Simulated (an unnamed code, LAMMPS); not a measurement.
# Hybrid functionals on liquid (K,Li)2CO3 at 1100 K (180 atoms), part 3 of 4

Aim: see how levels and forces of liquid (K,Li)2CO3 at 1100 K (180 atoms) change from semilocal to hybrid functionals, and at what cost.

unnamed code; Kohn-Sham DFT, PBE, PAW (set soft_2), plane waves.

The cell: 30 C, 90 O, 23 K and 37 Li. The starting topology of bonds comes from the classical model. Sampling is at Γ alone, for a cell whose shortest periodic width is 14 Å.

So far. Step 6 (Functional LDA): Forces differ from the reference by 318 meV/Å r.m.s., 13 % of their size; the pressure by -4.8 GPa and the gap by -0.18 eV. Step 7 (Functional HSE06, support functions): Forces differ from the reference by 427 meV/Å r.m.s., 17 % of their size; the pressure by -3.0 GPa and the gap by +1.6 eV. It took 28 s and 15 cycles; the reference's time can't be set against it, since the two runs asked for unlike analyses.

## (8) Functional PBE0

PBE0 mixes in a quarter of exact exchange at all ranges.

This step: Kohn-Sham DFT, PBE0, PAW (set soft_2), plane waves (unnamed code).

input.yaml

```yaml
crystal:
  lattice:
    - [13.84441, 0.0, 0.0]
    - [0.0, 13.84441, 0.0]
    - [0.0, 0.0, 13.84441]
  atoms:
    [... the 180 atom lines of step 3 ...]
kpoints:
  mp_grid: { grid: [1, 1, 1] }
hamiltonian:
  xc: pbe0
scf:
  occupations: { method: fixed }
output:
  forces: true
  stress: true
  populations: true
  dos:
    method: { smearing: { sigma: 0.08 } }
    de: 0.1
    projected: { site_lists: { C: [C], K: [K], Li: [Li], O: [O] } }
  eigenvalues: true
```

Launch:

```console
dft run input.yaml --threads 10 --pin off --max-ram 102400MiB --backend cuda --events-out ev --progress --plain --runs-dir out
```

Numbers of over 12 decimals in the logs are rounded to 6 here.

Output:

```text
[...]
GPU FFT provider: cuFFT
GPU libraries: cuBLAS 13.8.2, cuFFT 12.4.0, cuSOLVER 12.3.4
Crystal: 180 atoms, lattice volume = 2653.526 Å³
Basis set: ecut = 420 eV, 51867 PW (Γ), exchange–correlation on 192×192×192 points (8 copies of the dense FFT grid, shifted against one another)
Bands: 669, of which v1, the nominal top of the filled ones, is band 489 counted from 1 (488 counted from 0)
Symmetry: 1 space group operations
[...]
k-points: 1
[...]
GPU buffer pool allocated for 884736 grid points (all kernels)
[...]
SCF iter   1: F=—  HF=-101601.621851 eV  |F-HF|=—  |Δ(HF+E_count)|=         —  Δρ=2.80e-3  dr2=3.68e-1  ethr=1.77e-3  ⟨swp⟩=13.0  Hψ=4698  notcnv=0  reapply=1
[...]
SCF iter   5: F=-101601.660823 eV  HF=-101601.660479 eV  |F-HF|=3.44e-4  |Δ(HF+E_count)|=   1.14e-3  Δρ=1.37e-4  dr2=2.82e-4  ethr=2.84e-8  ⟨swp⟩=5.0  Hψ=3496  notcnv=0
SCF 1 stopped early in 5 iterations: F = -101601.660823 eV  dr2 = 2.82e-4
[...]
GPU FFT provider: cuFFT
GPU libraries: cuBLAS 13.8.2, cuFFT 12.4.0, cuSOLVER 12.3.4
[...]
GPU buffer pool allocated for 884736 grid points (all kernels)
[...]
Exchange kernel: α = 0.2500, full range, Wigner–Seitz truncation, v(0) = 6568.8868 eV·Å³, q-mesh 1×1×1, nearest image of the exchange supercell L = 13.84 Å, pair-density grid 72×72×72, without the augmentation charges, whose exchange is taken in its separable form (sized by the pseudopotential files, [...]
Frozen-core exchange: fock
SCF iter   1: F=—  HF=-101622.164219 eV  |F-HF|=—  |Δ(HF+E_count)|=         —  Δρ=7.80e-3  dr2=1.38e0  ethr=2.88e-7  ⟨swp⟩=13.0  Hψ=5318  notcnv=0  reapply=1
[...]
SCF iter   6: F=—  HF=-101622.134592 eV  |F-HF|=—  |Δ(HF+E_count)|=   1.70e-3  Δρ=1.48e-4  dr2=5.49e-4  ethr=2.88e-7  ⟨swp⟩=4.0  Hψ=2069  notcnv=0
SCF iter   7: F=-101622.134431 eV  HF=-101622.134442 eV  |F-HF|=1.13e-5  |Δ(HF+E_count)|=   1.49e-4  Δρ=4.10e-5  dr2=5.07e-5  ethr=5.30e-8  ⟨swp⟩=4.0  Hψ=1861  notcnv=0
SCF 2 stopped early in 7 iterations: F = -101622.134431 eV  dr2 = 5.07e-5
[...]
hybrid outer 1: dexx = +4.808e-1 eV, tail = 4.70e-4 eV
GPU FFT provider: cuFFT
GPU libraries: cuBLAS 13.8.2, cuFFT 12.4.0, cuSOLVER 12.3.4
GPU buffer pool allocated for 884736 grid points (all kernels)
[...]
Frozen-core exchange: fock
SCF iter   1: F=—  HF=-101622.132833 eV  |F-HF|=—  |Δ(HF+E_count)|=         —  Δρ=5.83e-5  dr2=5.07e-5  ethr=2.40e-7  ⟨swp⟩=8.0  Hψ=1801  notcnv=0
[...]
SCF iter   5: F=—  HF=-101622.132836 eV  |F-HF|=—  |Δ(HF+E_count)|=   4.19e-7  Δρ=1.87e-6  dr2=3.27e-8  ethr=1.15e-11  ⟨swp⟩=12.0  Hψ=2727  notcnv=0  reapply=1
SCF iter   6: F=-101622.132835 eV  HF=-101622.132835 eV  |F-HF|=1.37e-9  |Δ(HF+E_count)|=   9.07e-9  Δρ=5.10e-7  dr2=7.02e-9  ethr=1.55e-11 (applied; sched 3.02e-12)  ⟨swp⟩=2.0  Hψ=1476  notcnv=0
SCF 3 converged in 6 iterations: F = -101622.132835 eV  dr2 = 7.02e-9
[...]
GPU FFT provider: cuFFT
GPU libraries: cuBLAS 13.8.2, cuFFT 12.4.0, cuSOLVER 12.3.4
GPU buffer pool allocated for 884736 grid points (all kernels)
[...]
Frozen-core exchange: fock
SCF iter   1: F=—  HF=-101622.132837 eV  |F-HF|=—  |Δ(HF+E_count)|=         —  Δρ=1.34e-6  dr2=1.70e-8  ethr=5.02e-11  ⟨swp⟩=13.0  Hψ=2860  notcnv=0  reapply=1
[...]
SCF iter   2: F=-101622.132837 eV  HF=-101622.132837 eV  |F-HF|=4.37e-11  |Δ(HF+E_count)|=   5.31e-9  Δρ=2.90e-7  dr2=1.15e-9  ethr=1.55e-11 (applied; sched 1.60e-12)  ⟨swp⟩=2.0  Hψ=1476  notcnv=0
SCF 4 converged in 2 iterations: F = -101622.132837 eV  dr2 = 1.15e-9
[...]
Free energy (F): -101622.132837 eV
Frozen-core exchange: fock
[...]
Internal energy: -101622.132837 eV  (E = F + TS)
E sigma→0 (E₀):  -101622.132837 eV
Fermi energy:    1.509912 eV
[...]
Σ components = -101622.132837   (vs F -101622.132837, Δ=0.00e0)
--- Forces (eV/Å), atoms counted from 1 ---
  atom   1  C      4.89770619     2.38178611     0.26805370
  atom   2  O      0.31824633    -1.10064355    -1.03839966
  atom   3  O     -4.40927958    -0.71828487    -1.39908329
  atom   4  O     -1.13164019     0.22722672     2.36477146
[...]
atom 180  Li    -0.22183355    -0.16504515    -0.14147912
  max |Σ_I F_I| component: 1.02e-4 eV/Å
--- Stress (GPa, compression-positive) ---
        3.280190       0.102136       0.938301
        0.102139       2.390652       1.080562
        0.938304       1.080559       1.570131
  P = ⅓ Tr σ = 2.4137 GPa (24.137 kbar)
--- Band table (eV) ---
[...]
--- Löwdin populations: 180 sites ---
  site symbol       q [e]
     0      C      3.2665
     1      O      6.7527
     2      O      6.6454
[...]
179     Li      2.2054
  spilling = 0.009229 (of n_electrons = 978.000000)
```

The job ended after 77 s (1 × NVIDIA H100 80GB HBM3 with 10 threads of AMD EPYC 7R13 (Zen 3), shared host; peak memory 9.7 GiB; 8 min of CPU time).

That memory is the host's; the program planned up to 9 GiB on the GPU.

Forces differ from the reference by 423 meV/Å r.m.s., 17 % of their size; the pressure by -3.0 GPa and the gap by +2.3 eV. It took 77 s and 20 cycles; the reference's time can't be set against it, since the two runs asked for unlike analyses.

## (9) Functional PBEsol

PBEsol restores the gradient expansion of exchange for slowly varying densities and usually gives shorter bonds in solids than PBE.

This step: Kohn-Sham DFT, PBEsol, PAW (set soft_2), plane waves (unnamed code).

input.yaml: that of step 8 with these lines changed.

```diff
@@ -10,3 +10,3 @@
 hamiltonian:
-  xc: pbe0
+  xc: pbesol
 scf:
```

Output:

```text
[...]
GPU FFT provider: cuFFT
GPU libraries: cuBLAS 13.8.2, cuFFT 12.4.0, cuSOLVER 12.3.4
Crystal: 180 atoms, lattice volume = 2653.526 Å³
Basis set: ecut = 420 eV, 51867 PW (Γ), exchange–correlation on 192×192×192 points (8 copies of the dense FFT grid, shifted against one another)
Bands: 669, of which v1, the nominal top of the filled ones, is band 489 counted from 1 (488 counted from 0)
Symmetry: 1 space group operations
[...]
k-points: 1
[...]
GPU buffer pool allocated for 884736 grid points (all kernels)
[...]
SCF iter   1: F=—  HF=-100317.697806 eV  |F-HF|=—  |Δ(HF+E_count)|=         —  Δρ=7.70e-3  dr2=1.29e0  ethr=1.77e-3  ⟨swp⟩=5.0  Hψ=2348  notcnv=0  defer=177
[...]
SCF iter  10: F=—  HF=-100317.365082 eV  |F-HF|=—  |Δ(HF+E_count)|=   1.01e-6  Δρ=3.34e-6  dr2=2.99e-7  ethr=1.28e-10  ⟨swp⟩=3.0  Hψ=1072  notcnv=0  defer=178
SCF iter  11: F=-100317.365083 eV  HF=-100317.365083 eV  |F-HF|=4.54e-8  |Δ(HF+E_count)|=   2.57e-7  Δρ=9.47e-7  dr2=3.37e-8  ethr=1.02e-11  ⟨swp⟩=17.0  Hψ=4464  notcnv=0
SCF 1 converged in 11 iterations: F = -100317.365083 eV  dr2 = 3.37e-8
[...]
SCF converged after 11 iterations
Free energy (F): -100317.365083 eV
[...]
Internal energy: -100317.365083 eV  (E = F + TS)
E sigma→0 (E₀):  -100317.365083 eV
Fermi energy:    3.076444 eV
[...]
Σ components = -100317.365083   (vs F -100317.365083, Δ=0.00e0)
--- Forces (eV/Å), atoms counted from 1 ---
  atom   1  C      4.71662868     2.04222614     0.28438091
  atom   2  O      0.90747269    -1.00410509    -1.34720934
  atom   3  O     -4.96966409    -0.57290838    -1.75801428
  atom   4  O     -0.94285954     0.32265029     3.05599889
[...]
atom 180  Li    -0.20448996    -0.11789845    -0.08789660
  max |Σ_I F_I| component: 3.88e-5 eV/Å
--- Stress (GPa, compression-positive) ---
        4.519926       0.027364       1.019055
        0.027366       3.547730       1.143309
        1.019057       1.143308       2.861047
  P = ⅓ Tr σ = 3.6429 GPa (36.429 kbar)
--- Band table (eV) ---
[...]
--- Löwdin populations: 180 sites ---
  site symbol       q [e]
     0      C      3.3329
     1      O      6.7160
     2      O      6.6107
[...]
179     Li      2.2257
  spilling = 0.009595 (of n_electrons = 978.000000)
```

Run time: 4.1 s. Hardware: 1 × NVIDIA H100 80GB HBM3 with 10 threads; peak memory 1.5 GiB.

That memory is the host's; the program planned up to 7 GiB on the GPU.

Forces differ from the reference by 115 meV/Å r.m.s., 4.6 % of their size; the pressure by -1.7 GPa and the gap by +0.011 eV.

## (10) Functional B3LYP

B3LYP mixes in a fifth of exact exchange at all ranges, with LYP correlation.

This step: Kohn-Sham DFT, B3LYP, PAW (set soft_2), plane waves (unnamed code).

input.yaml: that of step 9 with these lines changed.

```diff
@@ -10,3 +10,3 @@
 hamiltonian:
-  xc: pbesol
+  xc: b3lyp
 scf:
```

Output:

```text
[...]
GPU FFT provider: cuFFT
GPU libraries: cuBLAS 13.8.2, cuFFT 12.4.0, cuSOLVER 12.3.4
Crystal: 180 atoms, lattice volume = 2653.526 Å³
Basis set: ecut = 420 eV, 51867 PW (Γ), exchange–correlation on 192×192×192 points (8 copies of the dense FFT grid, shifted against one another)
Bands: 669, of which v1, the nominal top of the filled ones, is band 489 counted from 1 (488 counted from 0)
Symmetry: 1 space group operations
[...]
k-points: 1
[...]
GPU buffer pool allocated for 884736 grid points (all kernels)
[...]
SCF iter   1: F=—  HF=-101948.039593 eV  |F-HF|=—  |Δ(HF+E_count)|=         —  Δρ=1.08e-2  dr2=1.98e0  ethr=1.77e-3  ⟨swp⟩=13.0  Hψ=4692  notcnv=0  reapply=1
[...]
SCF iter   5: F=—  HF=-101947.500601 eV  |F-HF|=—  |Δ(HF+E_count)|=   5.86e-3  Δρ=1.88e-4  dr2=5.58e-4  ethr=2.77e-6  ⟨swp⟩=4.0  Hψ=1745  notcnv=0
SCF iter   6: F=-101947.500668 eV  HF=-101947.500758 eV  |F-HF|=9.02e-5  |Δ(HF+E_count)|=   1.58e-4  Δρ=9.22e-5  dr2=1.70e-4  ethr=5.71e-8  ⟨swp⟩=4.0  Hψ=2087  notcnv=0
SCF 1 stopped early in 6 iterations: F = -101947.500668 eV  dr2 = 1.70e-4
[...]
GPU FFT provider: cuFFT
GPU libraries: cuBLAS 13.8.2, cuFFT 12.4.0, cuSOLVER 12.3.4
[...]
GPU buffer pool allocated for 884736 grid points (all kernels)
[...]
Frozen-core exchange: fock
SCF iter   1: F=—  HF=-101995.158830 eV  |F-HF|=—  |Δ(HF+E_count)|=         —  Δρ=6.51e-3  dr2=9.71e-1  ethr=1.74e-7  ⟨swp⟩=13.0  Hψ=5407  notcnv=0  reapply=1
[...]
SCF iter   6: F=—  HF=-101995.065382 eV  |F-HF|=—  |Δ(HF+E_count)|=   5.21e-3  Δρ=2.68e-4  dr2=1.74e-3  ethr=1.16e-7  ⟨swp⟩=6.0  Hψ=2153  notcnv=0
SCF iter   7: F=-101995.064866 eV  HF=-101995.064890 eV  |F-HF|=2.45e-5  |Δ(HF+E_count)|=   4.92e-4  Δρ=5.09e-5  dr2=4.61e-5  ethr=1.16e-7  ⟨swp⟩=4.0  Hψ=1858  notcnv=0
SCF 2 stopped early in 7 iterations: F = -101995.064866 eV  dr2 = 4.61e-5
[...]
hybrid outer 1: dexx = +2.424e-1 eV, tail = 2.47e-4 eV
GPU FFT provider: cuFFT
GPU libraries: cuBLAS 13.8.2, cuFFT 12.4.0, cuSOLVER 12.3.4
GPU buffer pool allocated for 884736 grid points (all kernels)
[...]
Frozen-core exchange: fock
SCF iter   1: F=—  HF=-101995.064277 eV  |F-HF|=—  |Δ(HF+E_count)|=         —  Δρ=5.41e-5  dr2=4.71e-5  ethr=1.27e-7  ⟨swp⟩=8.0  Hψ=1789  notcnv=0
[...]
SCF iter   6: F=—  HF=-101995.064269 eV  |F-HF|=—  |Δ(HF+E_count)|=   1.11e-7  Δρ=1.05e-6  dr2=1.59e-8  ethr=8.40e-12 (applied; sched 1.00e-12)  ⟨swp⟩=13.0  Hψ=2340  notcnv=0  reapply=1
SCF iter   7: F=-101995.064269 eV  HF=-101995.064269 eV  |F-HF|=5.24e-10  |Δ(HF+E_count)|=   4.63e-9  Δρ=2.37e-7  dr2=1.34e-9  ethr=1.54e-11 (applied; sched 1.00e-12)  ⟨swp⟩=2.0  Hψ=1476  notcnv=0
SCF 3 converged in 7 iterations: F = -101995.064269 eV  dr2 = 1.34e-9
[...]
Free energy (F): -101995.064269 eV
Frozen-core exchange: fock
[...]
Internal energy: -101995.064269 eV  (E = F + TS)
E sigma→0 (E₀):  -101995.064269 eV
Fermi energy:    1.827309 eV
[...]
Σ components = -101995.064269   (vs F -101995.064269, Δ=0.00e0)
--- Forces (eV/Å), atoms counted from 1 ---
  atom   1  C      4.80401388     2.28799220     0.28778184
  atom   2  O      0.57695732    -1.11675316    -1.16334978
  atom   3  O     -4.57687428    -0.70347611    -1.51857598
  atom   4  O     -1.12958019     0.30252977     2.60253488
[...]
atom 180  Li    -0.20324333    -0.14701159    -0.12783165
  max |Σ_I F_I| component: 1.19e-4 eV/Å
--- Stress (GPa, compression-positive) ---
        4.360544       0.082271       0.996958
        0.082269       3.370541       1.077009
        0.996954       1.077012       2.629640
  P = ⅓ Tr σ = 3.4536 GPa (34.536 kbar)
--- Band table (eV) ---
[...]
--- Löwdin populations: 180 sites ---
  site symbol       q [e]
     0      C      3.2622
     1      O      6.7508
     2      O      6.6444
[...]
179     Li      2.2092
  spilling = 0.009272 (of n_electrons = 978.000000)
```

Run time: 71 s. Hardware: 1 × NVIDIA H100 80GB HBM3 with 10 threads; peak memory 9.7 GiB; 7.6 min of CPU time.

That memory is the host's; the program planned up to 9 GiB on the GPU.

Forces differ from the reference by 325 meV/Å r.m.s., 13 % of their size; the pressure by -1.9 GPa and the gap by +1.9 eV. It took 71 s and 20 cycles; the reference's time can't be set against it, since the two runs asked for unlike analyses.

## (11) Other settings

Changed here: scf.mixing.algorithm = "broyden", scf.mixing.beta = 0.1 and scf.n_extra_bands = 16.

This step: Kohn-Sham DFT, PBE, PAW (set soft_2), plane waves (unnamed code).

input.yaml, the sections that differ from step 10:

```yaml
hamiltonian:
  xc: pbe
scf:
  occupations: { method: fixed }
  n_extra_bands: 16
  mixing: { algorithm: broyden, beta: 0.1 }
output:
  forces: true
  stress: true
  populations: intrinsic
  dos:
    method: { smearing: { sigma: 0.1 } }
    de: 0.1
    projected: { site_lists: { C: [C], K: [K], Li: [Li], O: [O] } }
  eigenvalues: true
# crystal, kpoints: as in step 10
```

Output:

```text
[...]
GPU FFT provider: cuFFT
GPU libraries: cuBLAS 13.8.2, cuFFT 12.4.0, cuSOLVER 12.3.4
Crystal: 180 atoms, lattice volume = 2653.526 Å³
Basis set: ecut = 420 eV, 51867 PW (Γ), exchange–correlation on 192×192×192 points (8 copies of the dense FFT grid, shifted against one another)
Bands: 505, of which v1, the nominal top of the filled ones, is band 489 counted from 1 (488 counted from 0)
Symmetry: 1 space group operations
[...]
k-points: 1
[...]
GPU buffer pool allocated for 884736 grid points (all kernels)
[...]
SCF iter   1: F=—  HF=-101601.630090 eV  |F-HF|=—  |Δ(HF+E_count)|=         —  Δρ=2.82e-3  dr2=3.63e-1  ethr=1.77e-3  ⟨swp⟩=6.0  Hψ=2012  notcnv=0  defer=12
[...]
SCF iter  16: F=—  HF=-101601.603848 eV  |F-HF|=—  |Δ(HF+E_count)|=   1.53e-7  Δρ=3.23e-6  dr2=1.85e-7  ethr=3.99e-11  ⟨swp⟩=2.0  Hψ=742  notcnv=0  defer=8  κ⁻¹=1.1e-4(r=8)
SCF iter  17: F=-101601.603848 eV  HF=-101601.603848 eV  |F-HF|=5.93e-8  |Δ(HF+E_count)|=   1.55e-7  Δρ=1.76e-6  dr2=5.48e-8  ethr=1.02e-11  ⟨swp⟩=13.0  Hψ=2943  notcnv=0
SCF 1 converged in 17 iterations: F = -101601.603848 eV  dr2 = 5.48e-8
[...]
SCF converged after 17 iterations
[...]
Free energy (F): -101601.603848 eV
[...]
Internal energy: -101601.603848 eV  (E = F + TS)
E sigma→0 (E₀):  -101601.603848 eV
Fermi energy:    3.157935 eV
[...]
Σ components = -101601.603848   (vs F -101601.603848, Δ=0.00e0)
--- Forces (eV/Å), atoms counted from 1 ---
  atom   1  C      4.71656088     1.97433366     0.29701612
  atom   2  O      1.11380162    -1.06107488    -1.49408087
  atom   3  O     -5.23741196    -0.51426224    -1.88086640
  atom   4  O     -0.95670160     0.35778835     3.32111199
[...]
atom 180  Li    -0.20009086    -0.09192404    -0.07049071
  max |Σ_I F_I| component: 1.24e-4 eV/Å
--- Stress (GPa, compression-positive) ---
        6.309750       0.031838       1.096146
        0.031840       5.241338       1.166396
        1.096148       1.166393       4.619620
  P = ⅓ Tr σ = 5.3902 GPa (53.902 kbar)
--- Band table (eV) ---
[...]
--- intrinsic populations: 180 sites ---
  site symbol       q [e]
     0      C      3.3650
     1      O      6.8121
     2      O      6.7009
[...]
179     Li      2.2246
  spilling = 0.000000 (of n_electrons = 978.000000)
```

It took 4.6 s on 1 × NVIDIA H100 80GB HBM3 with 10 threads; peak memory 1.5 GiB; 6.7 s of CPU time.

That memory is the host's; the program planned up to 6.7 GiB on the GPU.

Forces differ from the reference by 0.01 meV/Å r.m.s., 4.0e-4 % of their size.

## (12) The ladder side by side

Each row is set against the plane-wave reference (Kohn-Sham DFT, PBE, PAW (set soft_2), plane waves; r.m.s. force component 2.49 eV/Å). Energies are set beside the reference only for runs with its functional, potentials and electron count. Times are for 1 × NVIDIA H100 80GB HBM3 with 10 threads of AMD EPYC 7R13 (Zen 3), shared host. The reference's time includes grids, which some other runs skip.

| run | Δ force, r.m.s. (meV/Å) | share of r.m.s. force (%) | Δ energy (meV/atom) | Δ pressure (GPa) | Δ gap (eV) | cycles | time | host memory (GiB) | planned on the GPU (GiB) |
| --- | --- | --- | --- | --- | --- | --- | --- | --- | --- |
| reference | - | - | - | - | - | 11 | 4.7 s | 1.5 | 7 |
| functional HSE06 | 422 | 16.9 | - | -2.94 | 1.57 | 18 | 69 s | 9.7 | 9 |
| functional r2SCAN (500 eV) | 231 | 9.25 | - | -2.41 | 0.491 | 11 | 5.8 s | 2.0 | 8.4 |
| functional LDA | 318 | 12.8 | - | -4.78 | -0.178 | 11 | 4.4 s | 1.4 | 7.1 |
| functional HSE06, support functions | 427 | 17.1 | - | -2.97 | 1.57 | 15 | 28 s | 3.5 | 16 |
| functional PBE0 | 423 | 17.0 | - | -2.98 | 2.34 | 20 | 77 s | 9.7 | 9 |
| functional PBEsol | 115 | 4.62 | - | -1.75 | 0.0114 | 11 | 4.1 s | 1.5 | 7 |
| functional B3LYP | 325 | 13.0 | - | -1.94 | 1.85 | 20 | 71 s | 9.7 | 9 |
| scf.mixing.algorithm = "broyden", scf.mixing.beta = 0.1 and scf.n_extra_bands = 16 | 0.01 | 4.0e-4 | 0 | 0 | 0 | 17 | 4.6 s | 1.5 | 6.7 |

(Part 3 of 4 ends here.)

[Logs are printed without paths, hosts, clocks, repeated set-up lines and the standing remarks that a program may print on its own settings, such as how far it seeks lower states.]

[Hosts, paths, dates, database ids (printed as entryN), source tags and the programs' standing remarks are cut or masked in the printed files.]
